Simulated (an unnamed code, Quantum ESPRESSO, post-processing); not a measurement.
# honeycomb GeS, layer by layer, part 2 of 2

What does each added layer of honeycomb GeS bring in screening, and what does it do to the gap?

Quantum ESPRESSO 7.5; plane-wave DFT, RPBE, GBRV ultrasoft pseudopotentials made under PBE; geometry by the unnamed code with PAW datasets.

So far. Step 13 (Electrostatic potential, 2 layers): The slope in the vacuum is 0.100 eV/Å for an applied 0.10 V/Å, as it should be. Step 14 (Band structure, 2 layers: no field): Along this path the valence top lies between K and Γ and the conduction bottom between Γ and M.

### Step 16. Geometry from the unnamed code, 3 layers

Level of this step: plane-wave DFT, PBE-D3(BJ), unnamed-code PAW (unnamed code).

System of this step: honeycomb GeS, 3 layers, AA' stacking. The cell holds 6 atoms: 3 S and 3 Ge. Its edges and angles: a = 3.490 Å, b = 3.490 Å, c = 27.680 Å, α = 90.0°, β = 90.0°, γ = 120.0°. It derives from GeS. Vacuum lies along c.

input.yaml

```yaml
crystal:
  lattice:
    - [3.49, 0.0, 0.0]
    - [-1.745, 3.0224286592, 0.0]
    - [0.0, 0.0, 27.68]
  atoms:
    - { symbol: S, position: [0.6666666667, 0.3333333333, 0.3070809249] }
    - { symbol: Ge, position: [0.3333333333, 0.6666666667, 0.3562138728] }
    - { symbol: S, position: [0.3333333333, 0.6666666667, 0.475433526] }
    - { symbol: Ge, position: [0.6666666667, 0.3333333333, 0.524566474] }
    - { symbol: S, position: [0.6666666667, 0.3333333333, 0.6437861272] }
    - { symbol: Ge, position: [0.3333333333, 0.6666666667, 0.6929190751] }
kpoints:
  mp_grid: { grid: [12, 12, 1] }
hamiltonian:
  xc: pbe
  dispersion: d3bj
scf:
  occupations: { method: fermi_dirac, width: 0.05 }
  convergence: { dr2_threshold: 1.0e-08 }
efield:
  axis: 3
  dipole_correction: true
  ramp_position: 0.97
  ramp_width: 0.04
relax:
  f_tol: 0.01
  cell: { fix: [c, alpha, beta] }
output:
  write_potential: true
  write_density: true
  volumetric_format: npy
```

Run with:

```bash
$ dft run input.yaml --threads 4 --pin off --max-ram 8192MiB --backend cpu --events-out ev --progress --plain --runs-dir out
```

Run time: 38 s. Hardware: 4 threads of Arm Neoverse V1, shared host; peak memory 0.63 GiB.

Relaxation path:

| step | energy less that of the first step (eV) | largest force component (eV/Å) | pressure (GPa) | volume (Å³) |
| --- | --- | --- | --- | --- |
| 1 | 0.0000 | 0.2677 | 0.38 | 291.98 |
| 2 | -0.0715 | 0.1615 | 0.13 | 293.72 |
| 3 | -0.1033 | 0.0823 | 0.02 | 289.68 |
| 4 | -0.1107 | 0.0176 | 0.04 | 289.28 |
| 5 | -0.1116 | 0.0121 | 0.00 | 289.13 |
| 6 | -0.1117 | 0.0202 | 0.01 | 289.14 |
| 7 | -0.1118 | 0.0034 | 0.00 | 289.00 |
| 8* | -0.1117 | 0.0034 | 0.00 | 289.00 |

Relaxation steps marked * repeat the geometry before them on a plane-wave basis chosen anew for their cell, so energy and pressure can jump there.

Forces are held to the 6 operations that the run works with; a distortion that breaks them can't arise in this run.

| cell as run | before | after | change |
| --- | --- | --- | --- |
| a (Å) | 3.490 | 3.472 | -0.5 % |
| b (Å) | 3.490 | 3.472 | -0.5 % |

The atoms that moved most (Å, along periodic axes as changes of fractional coordinates times the final cell, across vacuum about the mean position):

```csv
atom,dx,dy,dz,length
Ge6,0.000,0.000,0.517,0.517
S1,0.000,0.000,-0.514,0.514
S5,0.000,0.000,0.513,0.513
Ge2,0.000,0.000,-0.510,0.510
S3,0.000,0.000,-0.005,0.005
```

The relaxed structure:

```xyz
6
Lattice="3.4722 0.0000 0.0000 -1.7361 3.0070 0.0000 0.0000 0.0000 27.6800" Properties=species:S:1:pos:R:3
S     1.7361    1.0023    7.9858
Ge    0.0000    2.0047    9.3497
S     0.0000    2.0047   13.1548
Ge    1.7361    1.0023   14.5196
S     1.7361    1.0023   18.3332
Ge    0.0000    2.0047   19.6969
```

Numbers from this step:

```
free energy                                                      : -15593.7299 eV
Fermi energy                                                     : 0.6454 eV
gap by band count                                                : 0.9170 eV
dipole along the normal                                          : 0.1241 e·Å
vacuum level at the upper face over a Fermi level inside the gap : 3.782 eV
vacuum level at the lower face over a Fermi level inside the gap : 5.933 eV
```

### Step 17. Self-consistent run, 3 layers: no field

Level of this step: plane-wave DFT, RPBE, GBRV ultrasoft pseudopotentials made under PBE (Quantum ESPRESSO 7.5). input_dft overrides the functional of the files.

n3.f0.in

```
&control
  prefix = 'n3.f0'
  outdir = './out'
  pseudo_dir = './pseudo'
  calculation = 'scf'
  tprnfor = .true.
  tefield = .true.
  dipfield = .true.
/
&system
  ibrav = 0
  nat = 6
  ntyp = 2
  ecutwfc = 40
  ecutrho = 200
  input_dft = 'rpbe'
  occupations = 'smearing'
  smearing = 'fd'
  degauss = 0.004
  edir = 3
  emaxpos = 0.97
  eopreg = 0.04
  eamp = 0.0
  nbnd = 34
/
&electrons
  conv_thr = 1e-09
  mixing_beta = 0.4
  electron_maxstep = 120
  mixing_mode = 'plain'
/
ATOMIC_SPECIES
  S   32.0600  s_pbe_v1.4.uspp.F.UPF
  Ge  72.6300  ge_pbe_v1.4.uspp.F.UPF
CELL_PARAMETERS angstrom
  3.47217682838789 -0.00000000000000 0.00000000000000
  -1.73608841419394 3.00699333981559 -0.00000000000000
  0.00000000000000 -0.00000000000000 27.68000000000000
ATOMIC_POSITIONS crystal
  S   0.666666666667 0.333333333333 0.288504924475
  Ge  0.333333333333 0.666666666667 0.337776512863
  S   0.333333333333 0.666666666667 0.475245174228
  Ge  0.666666666667 0.333333333333 0.524552997971
  S   0.666666666667 0.333333333333 0.662326305326
  Ge  0.333333333333 0.666666666667 0.711594085138
K_POINTS automatic
  12 12 1 0 0 0
```

Run with:

```bash
$ OMP_NUM_THREADS=1 mpirun -n 4 pw.x -nk 4 -in n3.f0.in > n3.f0.out
```

Numbers from this step:

- free energy: -9711.5581 eV
- Fermi energy: 0.7434 eV
- dipole along the normal: 0.1266 e·Å
- valence top, on the run's zero: 0.2463 eV
- conduction bottom, on the run's zero: 1.196 eV
- gap by band count: 0.9500 eV

### Step 18. Potential by pp.x, 3 layers

n3.f0.pot.in

```
&inputpp
  prefix = 'n3.f0'
  outdir = './out'
  filplot = 'n3.f0.pot.dat'
  plot_num = 11
/
```

Run with:

```bash
$ OMP_NUM_THREADS=1 mpirun -n 4 pp.x -in n3.f0.pot.in > n3.f0.pot.out
```

Numbers from this step:

```
slope of the potential above                                          : 1.79e-4 eV/Å
upper vacuum line continued to the top atoms, over the valence top    : 4.145 eV
slope of the potential below                                          : -3.34e-5 eV/Å
lower vacuum line continued to the bottom atoms, over the valence top : 6.340 eV
vacuum level at the upper face over the valence top of the mesh       : 4.146 eV
vacuum level at the lower face over the valence top of the mesh       : 6.340 eV
```

### Step 19. SCF with pw.x, 3 layers: field 0.1 V/Å

n3.f1.in, as its differences from the input of step 17:

```diff
@@ -1,3 +1,3 @@
 &control
-  prefix = 'n3.f0'
+  prefix = 'n3.f1'
   outdir = './out'
@@ -22,3 +22,3 @@
   eopreg = 0.04
-  eamp = 0.0
+  eamp = 0.00194469
   nbnd = 34
@@ -30,2 +30,3 @@
   mixing_mode = 'plain'
+  startingpot = 'file'
 /
```

Run with:

```bash
$ cp -r out/n3.f0.save out/n3.f1.save
$ OMP_NUM_THREADS=1 mpirun -n 4 pw.x -nk 4 -in n3.f1.in > n3.f1.out
```

This step gave:

| Property | Result |
| --- | --- |
| free energy | -9711.5741 eV |
| Fermi energy | 0.7806 eV |
| dipole along the normal | 0.1932 e·Å |
| valence top, on the run's zero | 0.1695 eV |
| conduction bottom, on the run's zero | 1.348 eV |
| gap by band count | 1.179 eV |

### Step 20. Electrostatic potential, 3 layers

n3.f1.pot.in

```
&inputpp
  prefix = 'n3.f1'
  outdir = './out'
  filplot = 'n3.f1.pot.dat'
  plot_num = 11
/
```

Run with:

```bash
$ OMP_NUM_THREADS=1 mpirun -n 4 pp.x -in n3.f1.pot.in > n3.f1.pot.out
```

Numbers from this step:

* slope of the potential above: 0.1001 eV/Å
* upper vacuum line continued to the top atoms, over the valence top: 4.239 eV
* slope of the potential below: 0.09996 eV/Å
* lower vacuum line continued to the bottom atoms, over the valence top: 6.417 eV

The slope in the vacuum is 0.100 eV/Å for an applied 0.10 V/Å, as it should be.

### Step 21. Bands along a path, 3 layers: no field

n3.f0.bands.in, as its differences from the input of step 19:

```diff
@@ -1,7 +1,6 @@
 &control
-  prefix = 'n3.f1'
+  prefix = 'n3.f0.bands'
   outdir = './out'
   pseudo_dir = './pseudo'
-  calculation = 'scf'
-  tprnfor = .true.
+  calculation = 'bands'
   tefield = .true.
@@ -22,3 +21,3 @@
   eopreg = 0.04
-  eamp = 0.00194469
+  eamp = 0.0
   nbnd = 34
@@ -26,7 +25,6 @@
 &electrons
-  conv_thr = 1e-09
+  conv_thr = 1e-07
   mixing_beta = 0.4
   electron_maxstep = 120
-  mixing_mode = 'plain'
-  startingpot = 'file'
+  mixing_mode = 'local-TF'
 /
@@ -46,3 +44,7 @@
   Ge  0.333333333333 0.666666666667 0.711594085138
-K_POINTS automatic
-  12 12 1 0 0 0
+K_POINTS crystal_b
+4
+  0.0000000000 0.0000000000 0.0000000000 12
+  0.5000000000 0.0000000000 0.0000000000 12
+  0.3333333333 0.3333333333 0.0000000000 12
+  0.0000000000 0.0000000000 0.0000000000 1
```

Run with:

```bash
$ cp -r out/n3.f0.save out/n3.f0.bands.save
$ cp out/n3.f0.xml out/n3.f0.bands.xml
$ OMP_NUM_THREADS=1 mpirun -n 4 pw.x -nk 4 -in n3.f0.bands.in > n3.f0.bands.out
```

Read from the output:

| Item | Value |
| --- | --- |
| dipole along the normal | 0.1266 e·Å |
| valence top, on the run's zero | 0.2508 eV |
| conduction bottom, on the run's zero | 1.169 eV |
| gap by band count | 0.9178 eV |

Band numbers count within the set of bands kept for display. Electronic bands along the path, in eV, zero at the highest filled level of the SCF mesh; v1 is the highest filled band, c1 the lowest empty one:

```csv
point,v4,v3,v2,v1,c1,c2,c3,c4
Γ,-1.16,-0.50,-0.50,-0.19,1.60,2.51,3.26,3.69
halfway,-1.78,-1.29,-0.92,-0.04,1.34,2.11,2.87,3.55
M,-2.51,-1.89,-1.75,-0.96,1.02,1.72,2.47,2.58
halfway,-2.47,-2.34,-1.60,-0.82,1.39,2.11,2.87,3.31
K,-2.35,-2.30,-1.56,-0.81,1.05,1.79,2.58,3.27
halfway,-2.10,-1.73,-0.89,-0.04,1.85,2.57,3.31,3.43
Γ,-1.16,-0.50,-0.50,-0.19,1.60,2.51,3.26,3.69
```

Along this path the valence top lies between K and Γ and the conduction bottom between Γ and M.

### Step 22. Polarisability from the dipole between 0 and 0.1 V/A, 3 layers

Read from the output:

- change of slope in the vacuum: 0.09996 eV/Å
- polarisability a cell: 9.600 Å³
- sheet polarisability 4πα/A: 11.55 Å

The change of the potential energy, second field less first by z:

```csv
z (Å),"change of the potential energy, second field less first (eV)"
0,-0.420
1,-0.723
2,-0.623
3,-0.523
4,-0.424
5,-0.324
6,-0.228
7,-0.154
8,-0.130
9,-0.129
10,-0.123
11,-0.0879
12,-0.0277
13,-0.00141
14,-9.0e-5
15,0.00403
16,0.0315
17,0.0920
18,0.126
19,0.129
20,0.132
21,0.155
22,0.228
23,0.323
24,0.422
25,0.522
26,0.622
27,0.502
```

### Step 23. The series side by side

All levels:

```csv
level,sheet polarisability (Å),gap without a field (eV),vacuum over the valence top of the mesh (eV)
1 layer,3.757,2.551,5.732
2 layers,7.654,1.669,4.899
3 layers,11.55,0.9178,4.146
```

### Step 24. A check by hand

From 2 to 3 layers, over the growth of the distance between the outermost mean planes: (11.554 − 7.654) Å / 5.175 Å = 0.754 = 1 − 1/ε, so ε = 4.1.

### Step 25. What came out

```yaml
4pi_alpha_a_of_1_layer: 3.76 Å
gap_along_the_path_1_layer: 2.55 eV
kohn_sham_ionisation_potential_1_layer: 5.73 eV
4pi_alpha_a_of_2_layers: 7.65 Å
gap_along_the_path_2_layers: 1.67 eV
kohn_sham_ionisation_potential_2_layers: 4.89 eV
4pi_alpha_a_of_3_layers: 11.55 Å
gap_along_the_path_3_layers: 0.92 eV
kohn_sham_ionisation_potential_3_layers: 4.14 eV
```

What this shows: The sheet polarisability 4πα/A grows as 3.76, 7.65 and 11.55 Å for 1, 2 and 3 layers (RPBE, GBRV ultrasoft (made under PBE)). The last layer adds 5.18 Å between the outermost mean planes and 3.90 Å of 4πα/A; 1 − 1/ε = 0.754 gives ε = 4.1 along the normal for the stacked crystal at this spacing. The gap runs 2.55, 1.67 and 0.92 eV, falling with each layer: the layers are polar, and their steps add up and stagger the bands. The single layer was relaxed under plain PBE (a = 3.491 Å), the stacks with a dispersion correction (a = 3.472 Å for two layers), so the first step mixes stacking with a strain of -0.5 %. The nearest atoms of neighbouring layers lie 3.81 Å apart. One stacking was chosen. The ions are clamped in the field. Semilocal gaps are too small and shrink less with thickness than quasiparticle gaps, which also feel the screening by neighbours. Spin-orbit coupling is left out; depending on the atoms that carry the levels of interest, it can split and shift them by some tens of meV.

[Logs are printed without paths, hosts, clocks, repeated set-up lines and the standing remarks that a program may print on its own settings, such as how far it seeks lower states.]

[Hosts, paths, dates, database ids (printed as entryN), source tags and the programs' standing remarks are cut or masked in the printed files.]

[Maps of the electrostatic potential energy from the unnamed code leave out the sawtooth potential of an applied field or a dipole correction, so their vacuum need not be flat; planar profiles and work functions include it.]
